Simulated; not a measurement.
# Photoemission of amorphous ZnInGaO4, part 5 of 7

How wide do site differences make the core lines of amorphous ZnInGaO4? Spin–orbit coupling is left out of the bands throughout.

DFT, PBE, plane-wave PAW, scalar-relativistic; PAW set soft_1.

So far. Step 5 (Dynamics at 300 K): Beyond half the shortest lattice vector, 3.6 Å, g(r) counts periodic images.

**6. Relaxing the atoms**

The quenched cell is relaxed to a local minimum.

File input.yaml:

```yaml
crystal:
  lattice:
    - [7.1105308875, 0.0, 0.0]
    - [0.0, 7.1105308875, 0.0]
    - [0.0, 0.0, 7.1105308875]
  atoms:
    - { symbol: In, position: [0.2322221611, 1.1173857169, 0.069296058] }
    - { symbol: In, position: [0.8036576404, 0.9166965713, 0.317227828] }
    - { symbol: In, position: [0.4648061998, 0.5946531156, 0.0296944273] }
    - { symbol: In, position: [0.2309842996, 0.375155098, 0.686869836] }
    - { symbol: Ga, position: [0.5155176467, 0.3036450002, 0.366783614] }
    - { symbol: Ga, position: [0.7055097782, 0.575568816, 0.6445832435] }
    - { symbol: Ga, position: [0.0044515787, 0.6623214312, 0.0095088303] }
    - { symbol: Ga, position: [0.3720033982, 0.7961744972, 0.383319467] }
    - { symbol: Zn, position: [0.9638978083, 0.4192062456, 0.3469187803] }
    - { symbol: Zn, position: [0.4963595834, 1.0389529425, -0.2787896561] }
    - { symbol: Zn, position: [1.0128385442, 0.9329431498, 0.7423673988] }
    - { symbol: Zn, position: [0.7714524793, 1.2494819938, 1.0001533712] }
    - { symbol: O, position: [1.2782716143, 0.6922403766, 0.615929413] }
    - { symbol: O, position: [0.2414026068, 1.2799312786, 0.330572503] }
    - { symbol: O, position: [1.2784042876, 0.8208269356, 0.1335006494] }
    - { symbol: O, position: [0.7714322361, 0.242958355, 0.2821502646] }
    - { symbol: O, position: [0.222501776, 0.081529513, -0.2322206795] }
    - { symbol: O, position: [0.8124992625, 0.8341284154, 0.6113502975] }
    - { symbol: O, position: [0.9525689053, 0.44210175, 0.619187911] }
    - { symbol: O, position: [0.5324078529, 0.3499474753, 0.6458303894] }
    - { symbol: O, position: [0.7552198233, 0.5542129766, 0.9343036955] }
    - { symbol: O, position: [0.5009514973, 0.2013530882, -0.0207291502] }
    - { symbol: O, position: [0.542293256, 0.5959901155, 0.3316998428] }
    - { symbol: O, position: [1.1801433485, 0.468111177, -0.0317596724] }
    - { symbol: O, position: [1.459476508, 0.7473620332, -0.2599216767] }
    - { symbol: O, position: [0.9514793829, 0.6761272037, 1.24624887] }
    - { symbol: O, position: [0.9322029057, 0.9860642309, 0.0216587883] }
    - { symbol: O, position: [0.5144046613, 1.0081409357, 0.4400038078] }
kpoints:
  mp_grid: { grid: [2, 2, 2] }
scf:
  occupations: { method: fermi_dirac, width: 0.03 }
  n_extra_bands: 22
hamiltonian:
  xc: pbe
  pseudopotentials: { kind: paw, paw: { folder: soft_1 } }
output:
  forces: true
relax:
  f_tol: 0.05
  max_steps: 60
```

The run is started by

```bash
dft run input.yaml --threads 8 --pin off --max-ram 23552MiB --backend cpu --events-out ev --progress --plain --runs-dir out
```

Numbers of over 12 decimals in the logs are rounded to 6 here.

The log of the run:

```text
[...]
Crystal: 28 atoms, lattice volume = 359.506 Å³
Basis set: ecut = 420 eV, 7075 PW (Γ), exchange–correlation on 96×96×96 points (8 copies of the dense FFT grid, shifted against one another)
Bands: 146, of which v1, the nominal top of the filled ones, is band 124 counted from 1 (123 counted from 0)
Symmetry: 1 space group operations
[...]
k-points: 8
[...]
SCF iter   1: F=—  HF=-59881.124824 eV  |F-HF|=—  |Δ(HF+E_count)|=         —  Δρ=1.02e-1  dr2=3.07e1  ethr=3.10e-3  ⟨swp⟩=6.0  Hψ=4296  notcnv=0
[...]
SCF iter  11: F=-59872.941209 eV  HF=-59872.941218 eV  |F-HF|=8.15e-6  |Δ(HF+E_count)|=   2.27e-6  Δρ=6.30e-5  dr2=1.04e-5  ethr=2.15e-8  ⟨swp⟩=3.0  Hψ=3188  notcnv=0
SCF 1 converged in 11 iterations: F = -59872.941209 eV  dr2 = 1.04e-5
[...]
relax step   1: F+E_penalty+E_count = -59872.94120936 eV  Δ(F+E_penalty+E_count) = +0.000e0 eV  max|allowed force component| = 2.741e0 eV/Å  Δτ_max = 0.0000 Å  (11 SCF iters, dr2 threshold 6.25e-5 eV, accepted)
[...]
SCF iter   8: F=-59873.830463 eV  HF=-59873.830468 eV  |F-HF|=5.27e-6  |Δ(HF+E_count)|=   2.05e-6  Δρ=5.25e-5  dr2=8.65e-6  ethr=1.44e-8  ⟨swp⟩=3.0  Hψ=3067  notcnv=0
SCF 2 converged in 8 iterations: F = -59873.830463 eV  dr2 = 8.65e-6
relax step   2: F+E_penalty+E_count = -59873.83046254 eV  Δ(F+E_penalty+E_count) = -8.893e-1 eV  max|allowed force component| = 1.623e0 eV/Å  Δτ_max = 0.1359 Å  (8 SCF iters, dr2 threshold 1.00e-4 eV, accepted)
[...]
SCF iter  14: F=-59874.803006 eV  HF=-59874.803017 eV  |F-HF|=1.08e-5  |Δ(HF+E_count)|=   3.06e-6  Δρ=6.47e-5  dr2=1.32e-5  ethr=1.63e-8  ⟨swp⟩=3.0  Hψ=3067  notcnv=0
SCF 3 converged in 14 iterations: F = -59874.803006 eV  dr2 = 1.32e-5
relax step   3: F+E_penalty+E_count = -59874.80300609 eV  Δ(F+E_penalty+E_count) = -9.725e-1 eV  max|allowed force component| = 3.008e0 eV/Å  Δτ_max = 0.2000 Å  (14 SCF iters, dr2 threshold 1.00e-4 eV, accepted)
[... from here on, the SCF cycles and remarks between the steps are left out ...]
relax step   4: F+E_penalty+E_count = -59875.91137326 eV  Δ(F+E_penalty+E_count) = -1.108e0 eV  max|allowed force component| = 1.603e0 eV/Å  Δτ_max = 0.1943 Å  (13 SCF iters, dr2 threshold 1.00e-4 eV, accepted)
relax step   5: F+E_penalty+E_count = -59876.91097627 eV  Δ(F+E_penalty+E_count) = -9.996e-1 eV  max|allowed force component| = 7.334e-1 eV/Å  Δτ_max = 0.2000 Å  (10 SCF iters, dr2 threshold 1.00e-4 eV, accepted)
relax step   6: F+E_penalty+E_count = -59877.10648818 eV  Δ(F+E_penalty+E_count) = -1.955e-1 eV  max|allowed force component| = 4.508e-1 eV/Å  Δτ_max = 0.2000 Å  (9 SCF iters, dr2 threshold 1.00e-4 eV, accepted)
relax step   7: F+E_penalty+E_count = -59877.19035647 eV  Δ(F+E_penalty+E_count) = -8.387e-2 eV  max|allowed force component| = 3.471e-1 eV/Å  Δτ_max = 0.2000 Å  (8 SCF iters, dr2 threshold 4.25e-5 eV, accepted)
relax step   8: F+E_penalty+E_count = -59877.18292200 eV  Δ(F+E_penalty+E_count) = +7.434e-3 eV  max|allowed force component| = 5.236e-1 eV/Å  Δτ_max = 0.2000 Å  (8 SCF iters, dr2 threshold 4.55e-5 eV, rejected (line search))
relax step   9: F+E_penalty+E_count = -59877.26402986 eV  Δ(F+E_penalty+E_count) = -7.367e-2 eV  max|allowed force component| = 1.410e-1 eV/Å  Δτ_max = 0.1000 Å  (11 SCF iters, accepted)
relax step  10: F+E_penalty+E_count = -59877.28836397 eV  Δ(F+E_penalty+E_count) = -2.433e-2 eV  max|allowed force component| = 7.532e-2 eV/Å  Δτ_max = 0.1000 Å  (8 SCF iters, dr2 threshold 3.29e-6 eV, accepted)
relax step  11: F+E_penalty+E_count = -59877.31101497 eV  Δ(F+E_penalty+E_count) = -2.265e-2 eV  max|allowed force component| = 1.459e-1 eV/Å  Δτ_max = 0.1447 Å  (11 SCF iters, accepted)
relax step  12: F+E_penalty+E_count = -59877.32191782 eV  Δ(F+E_penalty+E_count) = -1.090e-2 eV  max|allowed force component| = 3.391e-1 eV/Å  Δτ_max = 0.1672 Å  (8 SCF iters, dr2 threshold 6.07e-6 eV, accepted)
relax step  13: F+E_penalty+E_count = -59877.36816063 eV  Δ(F+E_penalty+E_count) = -4.624e-2 eV  max|allowed force component| = 3.068e-1 eV/Å  Δτ_max = 0.2000 Å  (8 SCF iters, dr2 threshold 1.00e-4 eV, accepted)
relax step  14: F+E_penalty+E_count = -59877.38385297 eV  Δ(F+E_penalty+E_count) = -1.569e-2 eV  max|allowed force component| = 2.515e-1 eV/Å  Δτ_max = 0.0572 Å  (6 SCF iters, dr2 threshold 7.70e-5 eV, accepted)
relax step  15: F+E_penalty+E_count = -59877.50230302 eV  Δ(F+E_penalty+E_count) = -1.185e-1 eV  max|allowed force component| = 1.936e-1 eV/Å  Δτ_max = 0.2000 Å  (8 SCF iters, dr2 threshold 4.25e-5 eV, accepted)
relax step  16: F+E_penalty+E_count = -59877.58591357 eV  Δ(F+E_penalty+E_count) = -8.361e-2 eV  max|allowed force component| = 3.054e-1 eV/Å  Δτ_max = 0.1952 Å  (8 SCF iters, dr2 threshold 2.22e-5 eV, accepted)
relax step  17: F+E_penalty+E_count = -59877.67347388 eV  Δ(F+E_penalty+E_count) = -8.756e-2 eV  max|allowed force component| = 2.082e-1 eV/Å  Δτ_max = 0.2000 Å  (7 SCF iters, dr2 threshold 5.53e-5 eV, accepted)
relax step  18: F+E_penalty+E_count = -59877.69057177 eV  Δ(F+E_penalty+E_count) = -1.710e-2 eV  max|allowed force component| = 2.332e-1 eV/Å  Δτ_max = 0.1946 Å  (7 SCF iters, dr2 threshold 2.01e-5 eV, accepted)
relax step  19: F+E_penalty+E_count = -59877.70330174 eV  Δ(F+E_penalty+E_count) = -1.273e-2 eV  max|allowed force component| = 2.169e-1 eV/Å  Δτ_max = 0.1587 Å  (7 SCF iters, dr2 threshold 2.53e-5 eV, accepted)
relax step  20: F+E_penalty+E_count = -59877.73134007 eV  Δ(F+E_penalty+E_count) = -2.804e-2 eV  max|allowed force component| = 1.644e-1 eV/Å  Δτ_max = 0.0848 Å  (6 SCF iters, dr2 threshold 4.07e-5 eV, accepted)
relax step  21: F+E_penalty+E_count = -59877.73367771 eV  Δ(F+E_penalty+E_count) = -2.338e-3 eV  max|allowed force component| = 6.021e-2 eV/Å  Δτ_max = 0.0635 Å  (6 SCF iters, dr2 threshold 1.55e-5 eV, accepted)
relax step  22: F+E_penalty+E_count = -59877.73698681 eV  Δ(F+E_penalty+E_count) = -3.309e-3 eV  max|allowed force component| = 5.845e-2 eV/Å  Δτ_max = 0.0412 Å  (8 SCF iters, accepted)
SCF iter   1: F=—  HF=-59877.738990 eV  |F-HF|=—  |Δ(HF+E_count)|=         —  Δρ=1.87e-3  dr2=4.86e-3  ethr=1.32e-5  ⟨swp⟩=3.0  Hψ=2479  notcnv=0  defer=136
[...]
SCF iter   7: F=-59877.738244 eV  HF=-59877.738244 eV  |F-HF|=6.18e-9  |Δ(HF+E_count)|=   8.70e-9  Δρ=4.87e-6  dr2=9.92e-8  ethr=4.03e-11  ⟨swp⟩=2.2  Hψ=4107  notcnv=0
SCF 23 converged in 7 iterations: F = -59877.738244 eV  dr2 = 9.92e-8
relax step  23: F+E_penalty+E_count = -59877.73824397 eV  Δ(F+E_penalty+E_count) = -1.257e-3 eV  max|allowed force component| = 1.547e-2 eV/Å  Δτ_max = 0.0138 Å  (7 SCF iters, accepted)
SCF converged after 7 iterations
Free energy (F): -59877.738244 eV
[...]
Internal energy: -59877.738154 eV  (E = F + TS)
E sigma→0 (E₀):  -59877.738199 eV
Entropy (-TS):   -0.000090 eV (-0.003 meV/atom)
Fermi energy:    7.515424 eV
[...]
--- Forces (eV/Å), atoms counted from 1 ---
  atom   1  In    -0.00248191     0.01259982    -0.00090560
  atom   2  In     0.00615587    -0.00180236    -0.00214018
  atom   3  In     0.00124635    -0.00400685    -0.00405076
  atom   4  In     0.00909832    -0.00748140     0.00653957
  atom   5  Ga    -0.00164588     0.00275042    -0.00135853
  atom   6  Ga    -0.00669713     0.00345805     0.00656913
  atom   7  Ga     0.00293399    -0.00488571    -0.00861454
  atom   8  Ga     0.01024621    -0.00328696    -0.00056133
  atom   9  Zn    -0.00061536    -0.00599411    -0.00146673
  atom  10  Zn    -0.00671697     0.00463551     0.00144855
  atom  11  Zn    -0.00252972     0.00321425     0.00480483
  atom  12  Zn    -0.00002437     0.00038384     0.00576738
  atom  13  O     -0.00022129    -0.00152466     0.00518623
  atom  14  O     -0.00183214    -0.00042802    -0.00141676
  atom  15  O      0.00172058    -0.00070058    -0.00515919
  atom  16  O      0.00075642     0.00086343    -0.00667821
  atom  17  O     -0.00358582    -0.00012482    -0.00265073
  atom  18  O      0.00072732    -0.00300315    -0.00550043
  atom  19  O     -0.00385798    -0.00523129     0.00106725
  atom  20  O     -0.00016632    -0.00290675     0.00177260
  atom  21  O      0.00046667    -0.00573183     0.00322628
  atom  22  O     -0.00032235    -0.00280488    -0.00159688
  atom  23  O      0.00089478     0.00215612     0.00092858
  atom  24  O      0.00028629     0.00147852    -0.00281506
  atom  25  O     -0.00391405     0.01373761    -0.00991667
  atom  26  O     -0.00527700     0.00409858     0.00034203
  atom  27  O     -0.00130008     0.00400779     0.00178578
  atom  28  O      0.00666474    -0.00351282     0.01547420
  max |Σ_I F_I| component: 8.08e-5 eV/Å
--- Relaxed structure (23 steps of the walk, 22 accepted, 0 SCFs on fresh bases) ---
  F+E_penalty+E_count = -59877.73824397 eV   max|allowed force component| = 1.547e-2 eV/Å
  atoms:
    - { symbol: In, position: [0.259419, 1.108740, 0.070245] }
    - { symbol: In, position: [0.792204, 0.946346, 0.334011] }
    - { symbol: In, position: [0.496314, 0.674358, 0.016078] }
    - { symbol: In, position: [0.200042, 0.429931, 0.692045] }
    - { symbol: Ga, position: [0.491845, 0.309014, 0.364798] }
    - { symbol: Ga, position: [0.695834, 0.501409, 0.691765] }
    - { symbol: Ga, position: [0.057066, 0.733538, 0.075361] }
    - { symbol: Ga, position: [0.384199, 0.763125, 0.431151] }
    - { symbol: Zn, position: [0.946838, 0.417457, 0.331696] }
    - { symbol: Zn, position: [0.577327, 1.008820, -0.293063] }
    - { symbol: Zn, position: [1.085471, 0.940008, 0.685163] }
    - { symbol: Zn, position: [0.756254, 1.193544, 0.997094] }
    - { symbol: O, position: [1.176574, 0.711639, 0.570854] }
    - { symbol: O, position: [0.228157, 1.288112, 0.298713] }
    - { symbol: O, position: [1.275111, 0.833814, 0.184901] }
    - { symbol: O, position: [0.737710, 0.241227, 0.275216] }
    - { symbol: O, position: [0.220212, 0.145743, -0.214553] }
    - { symbol: O, position: [0.840633, 0.988553, 0.615197] }
    - { symbol: O, position: [0.919611, 0.417182, 0.600895] }
    - { symbol: O, position: [0.493359, 0.340486, 0.623349] }
    - { symbol: O, position: [0.707083, 0.455633, 0.946975] }
    - { symbol: O, position: [0.546010, 0.00590078, -0.015569] }
    - { symbol: O, position: [0.515254, 0.574866, 0.304025] }
    - { symbol: O, position: [1.206188, 0.556482, -0.043978] }
    - { symbol: O, position: [1.545943, 0.716550, -0.288106] }
    - { symbol: O, position: [0.880947, 0.671273, 1.246837] }
    - { symbol: O, position: [0.959406, 0.992961, 0.053689] }
    - { symbol: O, position: [0.504349, 0.996497, 0.430948] }
```

The job ended after 71 s (8 threads of Arm Neoverse V2, shared host; peak memory 2.1 GiB; 8.9 min of CPU time).

Step by step (22 of 23):

```csv
step,energy less that of the first step (eV),largest force component (eV/Å)
1,0.0000,2.7408
2,-0.8893,1.6226
3,-1.8618,3.0080
4,-2.9702,1.6030
5,-3.9698,0.7334
6,-4.1653,0.4508
7,-4.2491,0.3471
8,-4.2417,0.5236
9,-4.3228,0.1410
10,-4.3472,0.0753
11,-4.3698,0.1459
13,-4.4270,0.3068
14,-4.4426,0.2515
15,-4.5611,0.1936
16,-4.6447,0.3054
17,-4.7323,0.2082
18,-4.7494,0.2332
19,-4.7621,0.2169
20,-4.7901,0.1644
21,-4.7925,0.0602
22,-4.7958,0.0584
23,-4.7970,0.0155
```

Relaxation step 8 was tried and not accepted.

The atoms that moved most (Å):

```csv
atom,dx,dy,dz,length
O22,0.320,-1.390,0.037,1.427
O18,0.200,1.098,0.027,1.116
O13,-0.723,0.138,-0.321,0.803
O21,-0.342,-0.701,0.090,0.785
Ga7,0.374,0.506,0.468,0.785
O25,0.615,-0.219,-0.200,0.683
O24,0.185,0.628,-0.087,0.661
Zn11,0.516,0.050,-0.407,0.659
```

Numbers from this step:

- free energy: -59877.7382 eV
- Fermi energy: 7.515 eV
- gap by band count: 0.4690 eV

The relaxation ends 171 meV an atom lower, with a largest force component of 0.015 eV/Å.

(Continued in part 6 of 7.)

[Logs are printed without paths, hosts, clocks, repeated set-up lines and the standing remarks that a program may print on its own settings, such as how far it seeks lower states.]

[Hosts, paths, dates, database ids (printed as entryN), source tags and the programs' standing remarks are cut or masked in the printed files.]

[Maps of the electrostatic potential energy from the program leave out the sawtooth potential of an applied field or a dipole correction, so their vacuum need not be flat; work functions include it.]
